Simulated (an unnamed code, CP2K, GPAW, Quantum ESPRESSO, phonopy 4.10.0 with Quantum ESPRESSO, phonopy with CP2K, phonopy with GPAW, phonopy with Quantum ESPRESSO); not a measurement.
## VInS3 (Pm-3m): modes at Γ in several programs

Aim: the zone-centre modes of VInS3 (Pm-3m) from the forces on displaced atoms, in more than one program.

Program: Quantum ESPRESSO 7.5. Level of theory: DFT LDA, plane waves, GBRV ultrasoft pseudopotentials (first level). Results are calculated unless marked as measured.

The structure was built from a prototype and need not be the compound's stable phase.

## (1) Starting point

It takes space group Pm-3m (No. 221, cubic). Conventional cell: a = 4.665 Å, b = 4.665 Å, c = 4.665 Å, α = 90.00°, β = 90.00°, γ = 90.00°. Nearest to In lie 12 S at 3.30 Å. Nearest to V lie 6 S at 2.33 Å. S has 2 V at 2.33 Å nearest. Farther neighbours and most contacts between anions are not listed.

## (2) A probe with smearing

A cheap run with smearing and empty bands tells whether the crystal has a gap, which sets the smearing width and the k meshes later on.

This step: DFT LDA, scalar-relativistic, plane waves, PAW; PAW set soft_1 (unnamed code).

Input file input.yaml:

```yaml
crystal:
  lattice:
    - [4.6648, 0.0, 0.0]
    - [0.0, 4.6648, 0.0]
    - [0.0, 0.0, 4.6648]
  atoms:
    - { symbol: In, position: [0.0, 0.0, 0.0] }
    - { symbol: V, position: [0.5, 0.5, 0.5] }
    - { symbol: S, position: [0.5, 0.5, 0.0] }
    - { symbol: S, position: [0.5, 0.0, 0.5] }
    - { symbol: S, position: [0.0, 0.5, 0.5] }
kpoints:
  mp_grid: { grid: [4, 4, 4] }
hamiltonian:
  xc: lda
  pseudopotentials: { kind: paw, paw: { folder: soft_1 }, xc_functional: pbe }
scf:
  occupations: { method: gaussian, width: 0.1 }
output:
  forces: true
  stress: true
  eigenvalues: true
```

Launch:

```console
> dft run input.yaml --threads 4 --pin off --max-ram 9216MiB --backend cpu --events-out ev --progress --plain --runs-dir out
```

Numbers of over 12 decimals in the logs are rounded to 6 here.

The log of the run:

```text
Engine: dft, aarch64-unknown-linux-gnu
Pseudopotentials: kind: paw
Pseudopotential: In, paw, valence charge 13, recommended cutoff 420 eV (normal), soft_1/In.paw
Pseudopotential: V, paw, valence charge 13, recommended cutoff 420 eV (normal), soft_1/V.paw
Pseudopotential: S, paw, valence charge 6, recommended cutoff 420 eV (normal), soft_1/S.paw
Functional definition: SPW92
  exchange = slater_x
  correlation = pw_c
Crystal: 5 atoms, lattice volume = 101.508 Å³
Basis set: ecut = 420 eV, 1935 PW (Γ)
Bands: 27, of which v1, the nominal top of the filled ones, is band 22 counted from 1 (21 counted from 0)
Symmetry: 48 space group operations
Space group: Pm-3m (ITA 221), of the structure as read, at distance tolerance 4.7e-5 Å
k-points: 10 of 64
Non-local potential: In, projectors of the file, l = 0: 2, l = 1: 2, l = 2: 2, l = 3: 1
Non-local potential: V, projectors of the file, l = 0: 3, l = 1: 2, l = 2: 3, l = 3: 1
[...]
--- Forces (eV/Å), atoms counted from 1 ---
  atom   1  In    -0.00000000     0.00000000    -0.00000000
  atom   2  V      0.00000000    -0.00000000    -0.00000000
  atom   3  S      0.00000000    -0.00000000    -0.00000000
  atom   4  S      0.00000000     0.00000000     0.00000000
  atom   5  S      0.00000000     0.00000000    -0.00000000
  max |Σ_I F_I| component: 9.16e-29 eV/Å
--- Stress (GPa, compression-positive) ---
       -6.724467      -0.000000       0.000000
       -0.000000      -6.724467       0.000000
        0.000000       0.000000      -6.724467
  P = ⅓ Tr σ = -6.7245 GPa (-67.245 kbar)
--- Band table (eV; the first three rows and the last of 10) ---
  k-point 0: bands = [... 18 lower, 6.5651, 6.9092, 6.9092, 6.9092, 7.1758, 7.1758, 7.1758, 8.1876, ... 6 higher]
  k-point 1: bands = [... 18 lower, 6.2738, 6.9228, 6.9799, 7.0398, 7.0398, 8.1691, 8.1691, 8.2006, ... 6 higher]
  k-point 2: bands = [... 18 lower, 6.0214, 6.9366, 7.1496, 7.1496, 8.1900, 8.2092, 8.6883, 8.6883, ... 6 higher]
  k-point 9: bands = [... 18 lower, 4.3019, 8.0833, 8.0833, 8.0833, 8.5084, 8.5084, 8.5084, 12.7355, ... 6 higher]
[key lines of the parts left out:]
SCF converged after 10 iterations
Free energy (F): -10928.261107 eV
Fermi energy:    7.976158 eV
```

The job ended after 1 s (4 threads of Arm Neoverse V1, shared host; peak memory 0.37 GiB).

Worked out from the results:

```yaml
pressure: -6.724 GPa
volume_per_atom: 20.30 Å³
gap_on_the_k_mesh: 0 eV
```

No gap opens on this mesh, so smearing is kept; the start stands at -6.7 GPa.

## (3) Relaxing the cell, Quantum ESPRESSO LDA

A level has its own equilibrium cell, which is sought here; levels that aren't relaxed below take the first one's cell. Plane waves with GBRV ultrasoft potentials: the basis doesn't move with the atoms and converges with the cutoff.

This step: DFT LDA, plane waves, GBRV ultrasoft pseudopotentials (Quantum ESPRESSO 7.5).

Input file relax.py:

```python
import os
import numpy as np
from ase.io import read, write
from ase.calculators.espresso import Espresso, EspressoProfile
from ase.constraints import FixSymmetry
from ase.optimize import BFGS
from ase.filters import FrechetCellFilter

def calculator(label):
    return Espresso(profile=EspressoProfile(command='mpirun -n 4 pw.x -nk 4', pseudo_dir=os.path.abspath('pseudo')), directory=label,
                    pseudopotentials={'In': 'In.upf', 'V': 'V.upf', 'S': 'S.upf'}, kpts=(8, 8, 8),
                    input_data=dict(ecutwfc=54.0, ecutrho=324.0, occupations='smearing', smearing='fd', degauss=0.00735, conv_thr=1e-10,
                                    mixing_beta=0.7, electron_maxstep=200, tprnfor=True, tstress=True, disk_io='none'))

atoms = read('POSCAR')
atoms.set_constraint(FixSymmetry(atoms, symprec=1e-3))
atoms.calc = calculator('relax')
opt = BFGS(FrechetCellFilter(atoms), trajectory='relax.traj')
if not opt.run(fmax=0.002, steps=80):
    raise RuntimeError('relaxation not converged')
print('cell', atoms.cell.cellpar().round(4), 'volume per atom', round(atoms.get_volume() / len(atoms), 4))
```

Input file POSCAR:

```
In V  S 
 1.0000000000000000
     4.6647999999999996    0.0000000000000000    0.0000000000000000
     0.0000000000000000    4.6647999999999996    0.0000000000000000
     0.0000000000000000    0.0000000000000000    4.6647999999999996
 In  V   S  
   1   1   3
Direct
  0.0000000000000000  0.0000000000000000  0.0000000000000000
  0.5000000000000000  0.5000000000000000  0.5000000000000000
  0.5000000000000000  0.5000000000000000  0.0000000000000000
  0.5000000000000000  0.0000000000000000  0.5000000000000000
  0.0000000000000000  0.5000000000000000  0.5000000000000000
```

Launch:

```console
> python relax.py
```

The log of the run:

```text
[clock times left out]
Step          Energy          fmax
BFGS:    0    -4770.304563        0.804969
BFGS:    1    -4770.331055        0.742806
BFGS:    2    -4770.469808        0.091405
BFGS:    3    -4770.471832        0.008549
BFGS:    4    -4770.471816        0.000052
cell [ 4.5404  4.5404  4.5404 90.     90.     90.    ] volume per atom 18.7203
```

Hardware: 4 MPI ranks.

The steps of the relaxation:

| step | energy less that of the first step (eV) | volume (Å³) |
| --- | --- | --- |
| 1 | 0.0000 | 101.51 |
| 2 | -0.0265 | 100.81 |
| 3 | -0.1652 | 92.83 |
| 4 | -0.1673 | 93.67 |
| 5 | -0.1673 | 93.60 |

| conventional cell, symmetrised | before | after | change |
| --- | --- | --- | --- |
| a (Å) | 4.665 | 4.540 | -2.7 % |
| b (Å) | 4.665 | 4.540 | -2.7 % |
| c (Å) | 4.665 | 4.540 | -2.7 % |
| volume (Å³/atom) | 20.30 | 18.72 | -7.8 % |

The relaxed structure:

```
CELL_PARAMETERS angstrom
4.54040 0.00000 0.00000
0.00000 4.54040 0.00000
0.00000 0.00000 4.54040
ATOMIC_POSITIONS crystal
In 0.00000 0.00000 0.00000
V 0.50000 0.50000 0.50000
S 0.50000 0.50000 0.00000
S 0.50000 0.00000 0.50000
S 0.00000 0.50000 0.50000
```

Worked out from the results:

```yaml
volume_per_atom: 18.72 Å³
```

The cutoff is raised for this step, since the stress converges more slowly than the forces and a low one would shrink the cell.

## (4) Displaced cells, Quantum ESPRESSO LDA (own cell)

At the zone centre all cells move alike, so single atoms of the unit cell are moved, by 0.02 Å along the few directions that symmetry leaves unlike.

Input file forces.py:

```python
import os
import numpy as np
from ase.io import read, write
from ase.calculators.espresso import Espresso, EspressoProfile
from glob import glob

def calculator(label):
    return Espresso(profile=EspressoProfile(command='mpirun -n 4 pw.x -nk 4', pseudo_dir=os.path.abspath('pseudo')), directory=label,
                    pseudopotentials={'In': 'In.upf', 'V': 'V.upf', 'S': 'S.upf'}, kpts=(8, 8, 8),
                    input_data=dict(ecutwfc=40.0, ecutrho=240.0, occupations='smearing', smearing='fd', degauss=0.00735, conv_thr=1e-10,
                                    mixing_beta=0.7, electron_maxstep=200, tprnfor=True, tstress=False, disk_io='none'))

forces = []
for name in sorted(glob('POSCAR-*')):
    atoms = read(name, format='vasp')
    atoms.calc = calculator(name.replace('POSCAR', 'disp'))
    forces.append(atoms.get_forces())
    print(name, 'energy', round(atoms.get_potential_energy(), 6), 'eV  largest force', round(float(abs(forces[-1]).max()), 5), 'eV/A', flush=True)
np.save('forces.npy', np.array(forces))
```

Input file POSCAR:

```
In V  S 
 1.0000000000000000
     4.5404049999999971    0.0000000000000000    0.0000000000000000
     0.0000000000000000    4.5404049999999971    0.0000000000000000
     0.0000000000000000    0.0000000000000000    4.5404049999999971
 In  V   S  
   1   1   3
Direct
  0.0000000000000000  0.0000000000000000  0.0000000000000000
  0.4999999999999999  0.4999999999999999  0.4999999999999999
  0.4999999999999999  0.4999999999999999  0.0000000000000000
  0.4999999999999999  0.0000000000000000  0.4999999999999999
  0.0000000000000000  0.4999999999999999  0.4999999999999999
```

Input file displace.py:

```python
import phonopy
from phonopy.interface.calculator import read_crystal_structure, write_supercells_with_displacements

cell, info = read_crystal_structure('POSCAR', interface_mode='vasp')
ph = phonopy.Phonopy(cell, supercell_matrix=[1, 1, 1], primitive_matrix='P')
ph.generate_displacements(distance=0.02)
write_supercells_with_displacements('vasp', ph.supercell, ph.supercells_with_displacements)
ph.save('phonopy_disp.yaml')
print(len(ph.supercells_with_displacements), 'displaced supercells of', len(ph.supercell), 'atoms')
```

Launch:

```console
> python displace.py
> python forces.py
```

The log of the run:

```text
POSCAR-001 energy -4770.419042 eV  largest force 0.01525 eV/A
POSCAR-002 energy -4770.418376 eV  largest force 0.1137 eV/A
POSCAR-003 energy -4770.417793 eV  largest force 0.16095 eV/A
```

The largest force components lie between 0.015 and 0.16 eV/Å. The forces are taken at 40 Ry, well under the cutoff of the relaxation, so they carry a larger basis error.

## (5) From forces to phonons, Quantum ESPRESSO LDA (own cell)

Forces over shifts give the constants, symmetry fills in the rest, and the drift of the forces is removed so that the acoustic modes vanish at Γ.

Input file phonons.py:

```python
import numpy as np
import phonopy

ph = phonopy.load('phonopy_disp.yaml', produce_fc=False, is_nac=False)
f = np.load('forces.npy')
ph.forces = f - f.mean(axis=1, keepdims=True)
ph.produce_force_constants()
ph.symmetrize_force_constants()
ph.run_qpoints([[0, 0, 0]])
print('THz', np.round(ph.qpoints.frequencies[0], 3))
ph.set_irreps([0, 0, 0], degeneracy_tolerance=0.05)
ph.show_irreps()
```

Launch:

```console
> python phonons.py
```

The log of the run:

```text
THz [-2.196 -2.196 -2.196 -0.     0.     0.     1.849  1.849  1.849  2.013
  2.013  2.013 10.581 10.581 10.581]

-------------------------------
  Irreducible representations
-------------------------------
q-point: [0. 0. 0.]
Point group: m-3m
Point group at q-point: m-3m

Original rotation matrices:

     1         2         3         4         5         6
 --------  --------  --------  --------  --------  --------
  1  0  0  -1  0  0   0 -1  0   0  1  0  -1  0  0   1  0  0
  0  1  0   0 -1  0   1  0  0  -1  0  0   0 -1  0   0  1  0
  0  0  1   0  0 -1   0  0  1   0  0 -1   0  0  1   0  0 -1

     7         8         9        10        11        12
 --------  --------  --------  --------  --------  --------
  0  1  0   0 -1  0   1  0  0  -1  0  0   0 -1  0   0  1  0
 -1  0  0   1  0  0   0 -1  0   0  1  0  -1  0  0   1  0  0
  0  0  1   0  0 -1   0  0 -1   0  0  1   0  0 -1   0  0  1

    13        14        15        16        17        18
 --------  --------  --------  --------  --------  --------
 -1  0  0   1  0  0   0  1  0   0 -1  0   0  0  1   0  0 -1
  0  1  0   0 -1  0   1  0  0  -1  0  0   1  0  0  -1  0  0
  0  0 -1   0  0  1   0  0 -1   0  0  1   0  1  0   0 -1  0

    19        20        21        22        23        24
 --------  --------  --------  --------  --------  --------
  0  0  1   0  0 -1   0  0  1   0  0 -1   0  0  1   0  0 -1
  0 -1  0   0  1  0  -1  0  0   1  0  0   0  1  0   0 -1  0
  1  0  0  -1  0  0   0 -1  0   0  1  0  -1  0  0   1  0  0

    25        26        27        28        29        30
 --------  --------  --------  --------  --------  --------
  0  0 -1   0  0  1   0  0 -1   0  0  1   0  0 -1   0  0  1
  1  0  0  -1  0  0   0 -1  0   0  1  0  -1  0  0   1  0  0
  0 -1  0   0  1  0  -1  0  0   1  0  0   0  1  0   0 -1  0

    31        32        33        34        35        36
 --------  --------  --------  --------  --------  --------
  0  0 -1   0  0  1   0  1  0   0 -1  0   1  0  0  -1  0  0
[...]
37        38        39        40        41        42
 --------  --------  --------  --------  --------  --------
[...]
43        44        45        46        47        48
 --------  --------  --------  --------  --------  --------
[...]
Transformation matrix:

 1.000  0.000  0.000
 0.000  1.000  0.000
 0.000  0.000  1.000

Rotation matrices after transformation matrix:

     E         i        C4        S4       C4^2       sgh
 --------  --------  --------  --------  --------  --------
[...]
C4        S4       C4^2       sgh       C2        sgd
 --------  --------  --------  --------  --------  --------
[...]
C4^2       sgh       C2        sgd       C3        S6
 --------  --------  --------  --------  --------  --------
[...]
C2        sgd       C3        S6        C4        S4
 --------  --------  --------  --------  --------  --------
[...]
C3        S6        C2        sgd       C3        S6
 --------  --------  --------  --------  --------  --------
[...]
C4        S4        C3        S6        C4        S4
 --------  --------  --------  --------  --------  --------
[...]
0  1  0   0 -1  0   0  0  1   0  0 -1   0  0  1   0  0 -1
  1  0  0  -1  0  0   1  0  0  -1  0  0   0 -1  0   0  1  0

    C3        S6        C2        sgd       C3        S6
 --------  --------  --------  --------  --------  --------
  0 -1  0   0  1  0  -1  0  0   1  0  0   0 -1  0   0  1  0
  0  0  1   0  0 -1   0  0  1   0  0 -1   0  0 -1   0  0  1
 -1  0  0   1  0  0   0  1  0   0 -1  0   1  0  0  -1  0  0

    C2        sgd       C3        S6        C4        S4
 --------  --------  --------  --------  --------  --------
 -1  0  0   1  0  0   0  1  0   0 -1  0   1  0  0  -1  0  0
  0  0 -1   0  0  1   0  0 -1   0  0  1   0  0 -1   0  0  1
  0 -1  0   0  1  0  -1  0  0   1  0  0   0  1  0   0 -1  0

Character table:

  1 (  -2.196): T1u
    ( 3,   0.0) ( 3, 180.0) ( 1,   0.0) ( 1, 180.0) ( 1, 180.0) ( 1,   0.0)
    ( 1,   0.0) ( 1, 180.0) ( 1, 180.0) ( 1,   0.0) ( 1, 180.0) ( 1,   0.0)
    ( 1, 180.0) ( 1,   0.0) ( 1, 180.0) ( 1,   0.0) ( 0,   0.0) ( 0,   0.0)
    ( 1, 180.0) ( 1,   0.0) ( 0,   0.0) ( 0,   0.0) ( 1,   0.0) ( 1, 180.0)
    ( 0,   0.0) ( 0,   0.0) ( 1, 180.0) ( 1,   0.0) ( 0,   0.0) ( 0,   0.0)
    ( 1,   0.0) ( 1, 180.0) ( 0,   0.0) ( 0,   0.0) ( 1,   0.0) ( 1, 180.0)
    ( 0,   0.0) ( 0,   0.0) ( 1, 180.0) ( 1,   0.0) ( 0,   0.0) ( 0,   0.0)
    ( 1, 180.0) ( 1,   0.0) ( 0,   0.0) ( 0,   0.0) ( 1,   0.0) ( 1, 180.0)

  4 (  -0.000): T1u
    ( 3,   0.0) ( 3, 180.0) ( 1,   0.0) ( 1, 180.0) ( 1, 180.0) ( 1,   0.0)
    ( 1,   0.0) ( 1, 180.0) ( 1, 180.0) ( 1,   0.0) ( 1, 180.0) ( 1,   0.0)
    ( 1, 180.0) ( 1,   0.0) ( 1, 180.0) ( 1,   0.0) ( 0,   0.0) ( 0,   0.0)
    ( 1, 180.0) ( 1,   0.0) ( 0,   0.0) ( 0,   0.0) ( 1,   0.0) ( 1, 180.0)
    ( 0,   0.0) ( 0,   0.0) ( 1, 180.0) ( 1,   0.0) ( 0,   0.0) ( 0,   0.0)
    ( 1,   0.0) ( 1, 180.0) ( 0,   0.0) ( 0,   0.0) ( 1,   0.0) ( 1, 180.0)
    ( 0,   0.0) ( 0,   0.0) ( 1, 180.0) ( 1,   0.0) ( 0,   0.0) ( 0,   0.0)
    ( 1, 180.0) ( 1,   0.0) ( 0,   0.0) ( 0,   0.0) ( 1,   0.0) ( 1, 180.0)

  7 (   1.849): T1u
[...]
10 (   2.013): T2u
[...]
13 (  10.581): T1u
    ( 3,   0.0) ( 3, 180.0) ( 1,   0.0) ( 1, 180.0) ( 1, 180.0) ( 1,   0.0)
    ( 1,   0.0) ( 1, 180.0) ( 1, 180.0) ( 1,   0.0) ( 1, 180.0) ( 1,   0.0)
    ( 1, 180.0) ( 1,   0.0) ( 1, 180.0) ( 1,   0.0) ( 0,   0.0) ( 0,   0.0)
    ( 1, 180.0) ( 1,   0.0) ( 0,   0.0) ( 0,   0.0) ( 1,   0.0) ( 1, 180.0)
    ( 0,   0.0) ( 0,   0.0) ( 1, 180.0) ( 1,   0.0) ( 0,   0.0) ( 0,   0.0)
    ( 1,   0.0) ( 1, 180.0) ( 0,   0.0) ( 0,   0.0) ( 1,   0.0) ( 1, 180.0)
    ( 0,   0.0) ( 0,   0.0) ( 1, 180.0) ( 1,   0.0) ( 0,   0.0) ( 0,   0.0)
    ( 1, 180.0) ( 1,   0.0) ( 0,   0.0) ( 0,   0.0) ( 1,   0.0) ( 1, 180.0)
```

Worked out from the results:

```yaml
highest_optical_zone_centre_mode_no_lo_to_term: 352.9 cm⁻¹
lowest_optical_zone_centre_mode: -73.26 cm⁻¹
```

No LO-TO term; unit eigenvectors of the mass-weighted matrix. The modes at Γ (shares of kinetic energy by element, %) (negative means imaginary):

| mode | frequency (cm⁻¹) | symmetry | In % | V % | S % |
| --- | --- | --- | --- | --- | --- |
| 1 | -73.3 | T1u | 26 | 8 | 67 |
| 2 | -73.3 | T1u | 26 | 8 | 67 |
| 3 | -73.3 | T1u | 26 | 8 | 67 |
| 4 | 0.0 | T1u | 44 | 19 | 37 |
| 5 | 0.0 | T1u | 44 | 19 | 37 |
| 6 | 0.0 | T1u | 44 | 19 | 37 |
| 7 | 61.7 | T1u | 31 | 60 | 9 |
| 8 | 61.7 | T1u | 31 | 60 | 9 |
| 9 | 61.7 | T1u | 31 | 60 | 9 |
| 10 | 67.2 | T2u | 0 | 0 | 100 |
| 11 | 67.2 | T2u | 0 | 0 | 100 |
| 12 | 67.2 | T2u | 0 | 0 | 100 |
| 13 | 352.9 | T1u | 0 | 13 | 87 |
| 14 | 352.9 | T1u | 0 | 13 | 87 |
| 15 | 352.9 | T1u | 0 | 13 | 87 |

Displacements in mode 1 (-73.3 cm⁻¹), the largest set to 1:
```
In1  0.00  0.01 -0.47
V2   0.00  0.01 -0.39
S3  -0.01 -0.02  0.31
S4  -0.01 -0.01  1.00
S5   0.00 -0.02  1.00
```

Displacements in mode 10 (67.2 cm⁻¹), the largest set to 1:
```
In1  0.00  0.00  0.00
V2   0.00  0.00  0.00
S3  -1.00 -0.01  0.00
S4   1.00  0.00 -0.14
S5   0.00  0.01  0.14
```

The lowest optical mode at Γ is imaginary, 73i cm⁻¹.

## (6) The level's own cell, GPAW LDA

A level has its own equilibrium cell, which is sought here; levels that aren't relaxed below take the first one's cell. Plane waves don't move with the atoms and converge with the cutoff; the PAW setups add fixed atomic parts.

This step: DFT LDA, scalar-relativistic, plane waves, GPAW PAW setups (GPAW 26.7.0).

Input file relax.py:

```python
import os
import numpy as np
from ase.io import read, write
from gpaw import GPAW, PW, FermiDirac
from ase.constraints import FixSymmetry
from ase.optimize import BFGS
from ase.filters import FrechetCellFilter

def calculator(label):
    return GPAW(mode=PW(650), xc='LDA', kpts={'size': (8, 8, 8), 'gamma': True}, occupations=FermiDirac(0.1),
                convergence={'forces': 1e-4, 'density': 1e-7}, maxiter=200, txt=label + '.txt')

atoms = read('POSCAR')
atoms.set_constraint(FixSymmetry(atoms, symprec=1e-3))
atoms.calc = calculator('relax')
opt = BFGS(FrechetCellFilter(atoms), trajectory='relax.traj')
if not opt.run(fmax=0.002, steps=80):
    raise RuntimeError('relaxation not converged')
print('cell', atoms.cell.cellpar().round(4), 'volume per atom', round(atoms.get_volume() / len(atoms), 4))
```

POSCAR is that of step 4.

Launch:

```console
> mpirun -n 4 gpaw python relax.py
```

The log of the run:

```text
[clock times left out]
Step          Energy          fmax
BFGS:    0      -29.135898        0.013205
BFGS:    1      -29.135918        0.011967
BFGS:    2      -29.135990        0.000006
cell [ 4.5422  4.5422  4.5422 90.     90.     90.    ] volume per atom 18.743
cell [ 4.5422  4.5422  4.5422 90.     90.     90.    ] volume per atom 18.743
cell [ 4.5422  4.5422  4.5422 90.     90.     90.    ] volume per atom 18.743
cell [ 4.5422  4.5422  4.5422 90.     90.     90.    ] volume per atom 18.743
```

Hardware: 4 MPI ranks.

Little changed from the start: no atom moved by 0.005 Å and no cell edge by 0.1 %.

Numbers from this step:

```
volume per atom : 18.74 Å³
```

Its volume is 0.1 % above that of the first level. The cutoff is raised for this step, since the stress converges more slowly than the forces and a low one would shrink the cell.

[end of part 1 of 3]

[Host names and launcher messages were left out of these logs when they were recorded.]

[Logs are printed without paths, hosts, clocks, repeated set-up lines and the standing remarks that a program may print on its own settings, such as how far it seeks lower states.]

[Hosts, paths, dates, database ids (printed as entryN), source tags and the programs' standing remarks are cut or masked in the printed files.]
